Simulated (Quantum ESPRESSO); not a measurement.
# Ca (Fm-3m): pw.x, ph.x and EPW, part 2 of 5

How strongly do phonons scatter the electrons of Ca (Fm-3m), and how dense must the meshes be?

Quantum ESPRESSO 7.5; DFT LDA, scalar-relativistic, plane waves, PseudoDojo 0.4.1 norm-conserving pseudopotentials.

So far. Step 2 (Relaxation): The volume ends at 38.01 Å³ an atom, -12.9 % from the start. Step 3 (Ground state): The Fermi level lies at 5.588 eV and the pressure is -0.008 GPa.

## 4. Phonons on the coarse mesh

ph.x gives the dynamical matrices and the changes of the potential on a coarse q mesh, which EPW interpolates.

Input file ph.in:

```
phonons
 &inputph
    prefix='x',
    outdir='./tmp',
    tr2_ph=1.0d-14,
    fildyn='x.dyn',
    fildvscf='dvscf',
    ldisp=.true.,
    nq1=4,
    nq2=4,
    nq3=4,
    alpha_mix(1)=0.5,
    amass(1)=40.078,
 /
```

Run with:

```console
> OMP_NUM_THREADS=1 mpirun -n 8 ph.x -nk 8 -in ph.in > ph.out
```

The program printed:

```text
[banner, memory and clock lines left out]
Program PHONON v.7.5

     ./tmp/x.save/

     IMPORTANT: XC functional enforced from input :
     Exchange-correlation= PW
                           (   1   4   0   0   0   0   0)
     Any further DFT definition will be discarded
     Please, verify this is what you really want

     G-vector sticks info

     Reading collected, re-writing distributed wavefunctions in ./tmp/

     Dynamical matrices for ( 4, 4, 4)  uniform grid of q-points
     (   8 q-points):
       N         xq(1)         xq(2)         xq(3)
       1   0.000000000   0.000000000   0.000000000
       2   0.176776695   0.176776695  -0.176776695
       3  -0.353553391  -0.353553391   0.353553391
       4   0.353553391   0.000000000   0.000000000
       5  -0.176776695  -0.530330086   0.530330086
       6   0.000000000  -0.353553391   0.353553391
       7  -0.707106781   0.000000000   0.000000000
       8  -0.707106781   0.353553391   0.000000000

     Number and degeneracy of irreps per q-point
       N         xq(1)         xq(2)         xq(3)   N irreps
       1   0.000000000   0.000000000   0.000000000       1
        3
       2   0.176776695   0.176776695  -0.176776695       2
        1   2
       3  -0.353553391  -0.353553391   0.353553391       2
        1   2
       4   0.353553391   0.000000000   0.000000000       2
        1   2
       5  -0.176776695  -0.530330086   0.530330086       3
     No degeneracy
       6   0.000000000  -0.353553391   0.353553391       3
     No degeneracy
       7  -0.707106781   0.000000000   0.000000000       2
        1   2
       8  -0.707106781   0.353553391   0.000000000       2
        1   2

     Saving dvscf to file. Distribute only q points, not irreducible representations.

     Calculation of q =    0.0000000   0.0000000   0.0000000

     phonons

     bravais-lattice index     =            0
     lattice parameter (alat)  =       7.1317  a.u.
     unit-cell volume          =     256.4850 (a.u.)^3
     number of atoms/cell      =            1
     number of atomic types    =            1
     kinetic-energy cut-off    =      72.0000  Ry
     charge density cut-off    =     288.0000  Ry
     convergence threshold     =      1.0E-14
     beta                      =       0.5000
     number of iterations used =            4
     Exchange-correlation= PW
                           (   1   4   0   0   0   0   0)

     celldm(1)=    7.13169  celldm(2)=    0.00000  celldm(3)=    0.00000
     celldm(4)=    0.00000  celldm(5)=    0.00000  celldm(6)=    0.00000

     crystal axes: (cart. coord. in units of alat)
               a(1) = (  0.0000  0.7071  0.7071 )
               a(2) = (  0.7071  0.0000  0.7071 )
               a(3) = (  0.7071  0.7071  0.0000 )

     reciprocal axes: (cart. coord. in units 2 pi/alat)
               b(1) = ( -0.7071  0.7071  0.7071 )
               b(2) = (  0.7071 -0.7071  0.7071 )
               b(3) = (  0.7071  0.7071 -0.7071 )

     Atoms inside the unit cell:

     Cartesian axes

     site n.  atom      mass           positions (alat units)
        1  Ca     40.0780   tau(    1) = (    0.00000    0.00000    0.00000  )

     Computing dynamical matrix for
                    q = (   0.0000000   0.0000000   0.0000000 )

     49 Sym.Ops. (with q -> -q+G )

     G cutoff =  371.0371  (  21187 G-vectors)     FFT grid: ( 40, 40, 40)

     number of k points=    72  Marzari-Vanderbilt smearing, width (Ry)=  0.0200

     PseudoPot. # 1 for Ca read from file:
     ./pseudo/Ca.upf
     Pseudo is Norm-conserving + core correction, Zval = 10.0
     Using radial grid of 1724 points,  6 beta functions with:
                l(1) =   0
                l(2) =   0
                l(3) =   1
                l(4) =   1
                l(5) =   2
                l(6) =   2

     Mode symmetry, O_h (m-3m)  point group:

     Atomic displacements:
     There are    1 irreducible representations

     Representation     1      3 modes -  To be done

     Alpha used in Ewald sum =   2.8000

     Representation #   1 modes #   1   2   3

     Self-consistent Calculation

     Pert. #  1: Fermi energy shift (Ry) =    -1.2408E-24    -7.8366E-38
     Pert. #  2: Fermi energy shift (Ry) =     6.8932E-26    -3.1347E-38
     Pert. #  3: Fermi energy shift (Ry) =     5.5145E-25    -1.2539E-37

      thresh= 1.000E-02 alpha_mix =  0.500 |ddv_scf|^2 =  1.219E-06

     Pert. #  1: Fermi energy shift (Ry) =     8.0995E-25     3.4285E-39
     Pert. #  2: Fermi energy shift (Ry) =     2.0680E-25    -1.1020E-38
     Pert. #  3: Fermi energy shift (Ry) =    -3.4466E-25    -4.8979E-39

      thresh= 1.104E-04 alpha_mix =  0.500 |ddv_scf|^2 =  6.200E-09

     Pert. #  1: Fermi energy shift (Ry) =    -8.6165E-26    -7.0407E-40
     Pert. #  2: Fermi energy shift (Ry) =    -1.0340E-25    -5.0510E-40
     Pert. #  3: Fermi energy shift (Ry) =     3.7912E-25     1.8367E-40

      thresh= 7.874E-06 alpha_mix =  0.500 |ddv_scf|^2 =  1.589E-09

     Pert. #  1: Fermi energy shift (Ry) =     5.1699E-26     9.1835E-41
     Pert. #  2: Fermi energy shift (Ry) =    -3.1019E-25    -1.4445E-40
     Pert. #  3: Fermi energy shift (Ry) =     3.4466E-26    -9.9488E-41

      thresh= 3.986E-06 alpha_mix =  0.500 |ddv_scf|^2 =  7.503E-12

     Pert. #  1: Fermi energy shift (Ry) =     8.6165E-25     0.0000E+00
     Pert. #  2: Fermi energy shift (Ry) =    -2.4126E-25    -2.6606E-42
     Pert. #  3: Fermi energy shift (Ry) =    -6.8932E-26    -7.1746E-43

      thresh= 2.739E-07 alpha_mix =  0.500 |ddv_scf|^2 =  1.439E-14

     Pert. #  1: Fermi energy shift (Ry) =    -5.6869E-25     3.3482E-42
     Pert. #  2: Fermi energy shift (Ry) =    -6.8932E-26    -7.6530E-42
     Pert. #  3: Fermi energy shift (Ry) =    -6.8932E-26    -2.3915E-42

      thresh= 1.200E-08 alpha_mix =  0.500 |ddv_scf|^2 =  1.959E-15

     End of self-consistent calculation

     Convergence has been achieved

     Number of q in the star =    1
     List of q in the star:
          1   0.000000000   0.000000000   0.000000000

     Diagonalizing the dynamical matrix

     q = (    0.000000000   0.000000000   0.000000000 )

 **************************************************************************
     freq (    1) =      -0.194688 [THz] =      -6.494084 [cm-1]
     freq (    2) =      -0.194688 [THz] =      -6.494084 [cm-1]
     freq (    3) =      -0.194688 [THz] =      -6.494084 [cm-1]
 **************************************************************************

     Mode symmetry, O_h (m-3m)  point group:

     freq (   1-   3) =         -6.5  [cm-1]   --> T_1u G_15  G_4- I

     Calculation of q =    0.1767767   0.1767767  -0.1767767

     G-vector sticks info

     Title:
[...]
thresh= 2.710E-07 alpha_mix =  0.500 |ddv_scf|^2 =  4.987E-13

      thresh= 7.062E-08 alpha_mix =  0.500 |ddv_scf|^2 =  1.830E-16

     End of self-consistent calculation

     Convergence has been achieved

     Representation #   2 modes #   2   3

     Self-consistent Calculation

      thresh= 1.000E-02 alpha_mix =  0.500 |ddv_scf|^2 =  4.685E-06

      thresh= 2.164E-04 alpha_mix =  0.500 |ddv_scf|^2 =  2.801E-08

      thresh= 1.674E-05 alpha_mix =  0.500 |ddv_scf|^2 =  2.691E-09

[...]
End of self-consistent calculation

     Convergence has been achieved

     Number of q in the star =    3
     List of q in the star:
          1  -0.707106781   0.000000000   0.000000000
          2   0.000000000   0.000000000  -0.707106781
          3   0.000000000  -0.707106781   0.000000000

     Diagonalizing the dynamical matrix

     q = (   -0.707106781   0.000000000   0.000000000 )

 **************************************************************************
     freq (    1) =       4.026617 [THz] =     134.313479 [cm-1]
     freq (    2) =       4.026617 [THz] =     134.313479 [cm-1]
     freq (    3) =       5.372144 [THz] =     179.195424 [cm-1]
 **************************************************************************

     Mode symmetry, D_4h(4/mmm) point group:

     freq (   1-   2) =        134.3  [cm-1]   --> E_u  X_5' M_5'
     freq (   3-   3) =        179.2  [cm-1]   --> A_2u X_4' M_4'

     Calculation of q =   -0.7071068   0.3535534   0.0000000

     G-vector sticks info

     Title:
     phonons

     bravais-lattice index     =            0
     lattice parameter (alat)  =       7.1317  a.u.
     unit-cell volume          =     256.4850 (a.u.)^3
     number of atoms/cell      =            1
     number of atomic types    =            1
     number of electrons       =        10.00
     number of Kohn-Sham states=            9
     kinetic-energy cutoff     =      72.0000  Ry
     charge density cutoff     =     288.0000  Ry
     Exchange-correlation= PW
                           (   1   4   0   0   0   0   0)

     celldm(1)=   7.131687  celldm(2)=   0.000000  celldm(3)=   0.000000
     celldm(4)=   0.000000  celldm(5)=   0.000000  celldm(6)=   0.000000

     crystal axes: (cart. coord. in units of alat)
               a(1) = (   0.000000   0.707107   0.707107 )
               a(2) = (   0.707107   0.000000   0.707107 )
               a(3) = (   0.707107   0.707107   0.000000 )

     reciprocal axes: (cart. coord. in units 2 pi/alat)
               b(1) = ( -0.707107  0.707107  0.707107 )
               b(2) = (  0.707107 -0.707107  0.707107 )
               b(3) = (  0.707107  0.707107 -0.707107 )

     PseudoPot. # 1 for Ca read from file:
     ./pseudo/Ca.upf
     Pseudo is Norm-conserving + core correction, Zval = 10.0
     Using radial grid of 1724 points,  6 beta functions with:
[...]
l(5) =   2
                l(6) =   2

     atomic species   valence    mass     pseudopotential
     Ca               10.00    40.07800     Ca( 1.00)

     48 Sym. Ops., with inversion, found

   Cartesian axes

     site n.     atom                  positions (alat units)
         1        Ca     tau(   1) = (   0.0000000   0.0000000   0.0000000  )

     number of k points=   524  Marzari-Vanderbilt smearing, width (Ry)=  0.0200

     Number of k-points >= 100: set verbosity='high' to print them.

     Dense  grid:    21187 G-vectors     FFT dimensions: (  40,  40,  40)

     The potential is recalculated from file :
     ./tmp/_ph0/x.q_8/x.save/charge-density

     Starting wfcs are    5 atomic +    4 random wfcs

     Band Structure Calculation
     Davidson diagonalization with overlap

     ethr =  1.00E-10,  avg # of iterations = 32.6

     End of band structure calculation

     Number of k-points >= 100: set verbosity='high' to print the bands.

     the Fermi energy is     5.5885 ev

     Writing config to output data dir ./tmp/_ph0/x.q_8/x.save/ :
     XML data file

     phonons

     bravais-lattice index     =            0
     lattice parameter (alat)  =       7.1317  a.u.
     unit-cell volume          =     256.4850 (a.u.)^3
     number of atoms/cell      =            1
     number of atomic types    =            1
     kinetic-energy cut-off    =      72.0000  Ry
     charge density cut-off    =     288.0000  Ry
     convergence threshold     =      1.0E-14
     beta                      =       0.5000
     number of iterations used =            4
     Exchange-correlation= PW
                           (   1   4   0   0   0   0   0)

     celldm(1)=    7.13169  celldm(2)=    0.00000  celldm(3)=    0.00000
     celldm(4)=    0.00000  celldm(5)=    0.00000  celldm(6)=    0.00000

     crystal axes: (cart. coord. in units of alat)
               a(1) = (  0.0000  0.7071  0.7071 )
               a(2) = (  0.7071  0.0000  0.7071 )
               a(3) = (  0.7071  0.7071  0.0000 )

     reciprocal axes: (cart. coord. in units 2 pi/alat)
               b(1) = ( -0.7071  0.7071  0.7071 )
               b(2) = (  0.7071 -0.7071  0.7071 )
               b(3) = (  0.7071  0.7071 -0.7071 )

     Atoms inside the unit cell:

     Cartesian axes

     site n.  atom      mass           positions (alat units)
        1  Ca     40.0780   tau(    1) = (    0.00000    0.00000    0.00000  )

     Computing dynamical matrix for
                    q = (  -0.7071068   0.3535534   0.0000000 )

      8 Sym.Ops. (no q -> -q+G )

     G cutoff =  371.0371  (  21187 G-vectors)     FFT grid: ( 40, 40, 40)

     number of k points=   524  Marzari-Vanderbilt smearing, width (Ry)=  0.0200

     PseudoPot. # 1 for Ca read from file:
     ./pseudo/Ca.upf
     Pseudo is Norm-conserving + core correction, Zval = 10.0
     Using radial grid of 1724 points,  6 beta functions with:
                l(1) =   0
                l(2) =   0
                l(3) =   1
                l(4) =   1
                l(5) =   2
                l(6) =   2

     Mode symmetry, D_2d (-42m) point group:

     Atomic displacements:
     There are    2 irreducible representations

     Representation     1      1 modes -  To be done

     Representation     2      2 modes -  To be done

     Alpha used in Ewald sum =   2.8000

     Representation #   1 mode #   1

     Self-consistent Calculation

[...]
thresh= 2.722E-08 alpha_mix =  0.500 |ddv_scf|^2 =  6.382E-15

     End of self-consistent calculation

     Convergence has been achieved

     Representation #   2 modes #   2   3

     Self-consistent Calculation

      thresh= 1.000E-02 alpha_mix =  0.500 |ddv_scf|^2 =  1.406E-05

      thresh= 3.750E-04 alpha_mix =  0.500 |ddv_scf|^2 =  2.465E-06

      thresh= 1.570E-04 alpha_mix =  0.500 |ddv_scf|^2 =  6.235E-09

      thresh= 7.896E-06 alpha_mix =  0.500 |ddv_scf|^2 =  4.397E-10

      thresh= 2.097E-06 alpha_mix =  0.500 |ddv_scf|^2 =  3.222E-12

      thresh= 1.795E-07 alpha_mix =  0.500 |ddv_scf|^2 =  1.911E-13

      thresh= 4.372E-08 alpha_mix =  0.500 |ddv_scf|^2 =  2.162E-15

     End of self-consistent calculation

     Convergence has been achieved

     Number of q in the star =    6
     List of q in the star:
          1  -0.707106781   0.353553391  -0.000000000
          2   0.707106781   0.000000000   0.353553391
          3   0.707106781   0.000000000  -0.353553391
          4   0.707106781  -0.353553391   0.000000000
          5   0.353553391   0.000000000  -0.707106781
          6  -0.353553391  -0.000000000   0.707106781

     Diagonalizing the dynamical matrix

     q = (   -0.707106781   0.353553391   0.000000000 )

 **************************************************************************
     freq (    1) =       3.398711 [THz] =     113.368800 [cm-1]
     freq (    2) =       4.753489 [THz] =     158.559340 [cm-1]
     freq (    3) =       4.753489 [THz] =     158.559340 [cm-1]
 **************************************************************************

     Mode symmetry, D_2d (-42m) point group:

     freq (   1-   1) =        113.4  [cm-1]   --> B_2  X_3  W_2
     freq (   2-   3) =        158.6  [cm-1]   --> E    X_5  W_3
```

The job ended after 26 min (8 MPI ranks of Arm Neoverse N1, shared host; 3.5 h of CPU time).

This step gave:

| Item | Value |
| --- | --- |
| lowest frequency off the zone centre | 53.12 cm⁻¹ |
| largest magnitude of the acoustic modes at the zone centre, before the sum rule | 6.494 cm⁻¹ |

Frequencies at the irreducible wavevectors:

```tsv
q1	q2	q3	star	mode 1 (cm⁻¹)	mode 2 (cm⁻¹)	mode 3 (cm⁻¹)
0	0	0	1	-6.5	-6.5	-6.5
0	0	0.25	8	53.1	53.1	121.3
0	0	-0.5	4	80.3	80.3	164.7
0	0.25	0.25	6	94.2	94.2	117.1
0	0.25	-0.5	24	109.7	123.2	163.1
0	0.25	-0.25	12	75.9	129.8	143.8
0	-0.5	-0.5	3	134.3	134.3	179.2
0.25	-0.5	-0.25	6	113.4	158.6	158.6
```

The lowest mode off the zone centre lies at 53.1 cm⁻¹ and the highest of all solved modes at 179 cm⁻¹, so the solved wavevectors are stable. The acoustic modes at the centre lie within 6.5 cm⁻¹ of zero before the sum rule is imposed.

## 5. Bands for the check

Bands on a path serve later as the test of the Wannier interpolation; inside the frozen window, points that lie on the coarse mesh match by construction, and those between them test it.

Input file bands.in:

```
 &control
    calculation='bands',
    prefix='x',
    outdir='./tmp',
    pseudo_dir='./pseudo',
    verbosity='high',
 /
 &system
    ibrav=0,
    nat=1,
    ntyp=1,
    ecutwfc=72.0,
    occupations='smearing',
    smearing='mv',
    degauss=0.02,
    nbnd=28,
 /
 &electrons
    conv_thr=1.0d-10,
 /
ATOMIC_SPECIES
 Ca     40.0780  Ca.upf
CELL_PARAMETERS angstrom
     0.000000000    2.668569000    2.668569000
     2.668569000    0.000000000    2.668569000
     2.668569000    2.668569000    0.000000000
ATOMIC_POSITIONS crystal
 Ca     0.000000000   0.000000000   0.000000000
K_POINTS crystal
33
 0.37500000 0.37500000 0.75000000 0.03030303
 0.34090909 0.34090909 0.68181818 0.03030303
 0.30681818 0.30681818 0.61363636 0.03030303
 0.27272727 0.27272727 0.54545455 0.03030303
[the list of k-points goes on]
```

Run with:

```console
> OMP_NUM_THREADS=1 mpirun -n 8 pw.x -nk 8 -in bands.in > bands.out
```

The program printed:

```text
[banner, memory and clock lines left out]
[...]
number of Kohn-Sham states=           28
     number of k points=    33  Marzari-Vanderbilt smearing, width (Ry)=  0.0200
```

It took 8.8 s on 8 MPI ranks.

## 6. States on the coarse mesh

Wannier functions need the states on a full uniform k mesh, and the couplings need it to be a multiple of the q mesh.

Input file nscf.in:

```
 &control
    calculation='nscf',
    prefix='x',
    outdir='./tmp',
    pseudo_dir='./pseudo',
    verbosity='high',
 /
 &system
    ibrav=0,
    nat=1,
    ntyp=1,
    ecutwfc=72.0,
    occupations='smearing',
    smearing='mv',
    degauss=0.02,
    nbnd=28,
 /
 &electrons
    conv_thr=1.0d-11,
 /
ATOMIC_SPECIES
 Ca     40.0780  Ca.upf
CELL_PARAMETERS angstrom
     0.000000000    2.668569000    2.668569000
     2.668569000    0.000000000    2.668569000
     2.668569000    2.668569000    0.000000000
ATOMIC_POSITIONS crystal
 Ca     0.000000000   0.000000000   0.000000000
K_POINTS crystal
512
 0.00000000 0.00000000 0.00000000 0.00195312
 0.00000000 0.00000000 0.12500000 0.00195312
 0.00000000 0.00000000 0.25000000 0.00195312
 0.00000000 0.00000000 0.37500000 0.00195312
[the list of k-points goes on]
```

Run with:

```console
> OMP_NUM_THREADS=1 mpirun -n 8 pw.x -nk 8 -in nscf.in > nscf.out
```

The program printed:

```text
[banner, memory and clock lines left out]
[...]
number of Kohn-Sham states=           28
     the Fermi energy is     5.5529 ev
```

It took 1.9 min on 8 MPI ranks; 15 min of CPU time.

This step gave:

```yaml
fermi_energy: 5.553 eV
```

(Part 2 of 5 ends here.)

[The logs of pw.x and epw.x are selected lines.]

[Logs are printed without paths, hosts, clocks, repeated set-up lines and the standing remarks that a program may print on its own settings, such as how far it seeks lower states.]

[Hosts, paths, dates, database ids (printed as entryN), source tags and the programs' standing remarks are cut or masked in the printed files.]
